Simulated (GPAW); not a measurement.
Computed results, one entry a study.

```
! title: The basis that the transmission of a W chain with one B atom in line needs
! method: GPAW LCAO, PAW setups; Landauer transmission from Green's functions with principal layers (ASE), zero bias (and 1 further level or step)
! program: GPAW 26.7.0
! settings of one run: DZP basis, PBE, grid spacing 0.2 Å, smearing width 0.1 eV, energies (-2, 2, 0.05) eV, broadening 0.0001 eV, 1×1×3 SCF mesh, 10 k-points along the leads, period 11.25 Å, temperature 300 K, bias (0.1, 0.2, 0.5, 1, 1.5, 2) V
! cost: 6 runs, 16 min in all on 1 thread of Arm Neoverse V1, shared host (the runs of this entry)
! notes: The geometry was built from estimated bond lengths and not relaxed, so the numbers describe this model structure. The run had no spin polarisation, so a magnetic state, which chains and small molecules with open shells often have, wasn’t tested. Spin-orbit coupling is left out, which matters for the heavy atoms here. The currents use the zero-bias T(E) throughout, which holds only while the bias is small against the distance to the nearest feature.
! conductance: 2.92 G₀
! transmission at the Fermi level, mean of the spins: 2.92
! thermopower: about 0 (under 1.5 μV/K)
CELL_PARAMETERS angstrom
9.00000 0.00000 0.00000
0.00000 9.00000 0.00000
0.00000 0.00000 32.99240
ATOMIC_POSITIONS crystal
W 0.50000 0.50000 0.03410
W 0.50000 0.50000 0.10230
W 0.50000 0.50000 0.17049
W 0.50000 0.50000 0.23869
W 0.50000 0.50000 0.30689
W 0.50000 0.50000 0.37509
W 0.50000 0.50000 0.44328
B 0.50000 0.50000 0.50000
W 0.50000 0.50000 0.55672
W 0.50000 0.50000 0.62491
W 0.50000 0.50000 0.69311
W 0.50000 0.50000 0.76131
W 0.50000 0.50000 0.82951
W 0.50000 0.50000 0.89770
W 0.50000 0.50000 0.96590
```

[Logs are printed without paths, hosts, clocks, repeated set-up lines and the standing remarks that a program may print on its own settings, such as how far it seeks lower states.]

[Hosts, paths, dates, database ids (printed as entryN), source tags and the programs' standing remarks are cut or masked in the printed files.]
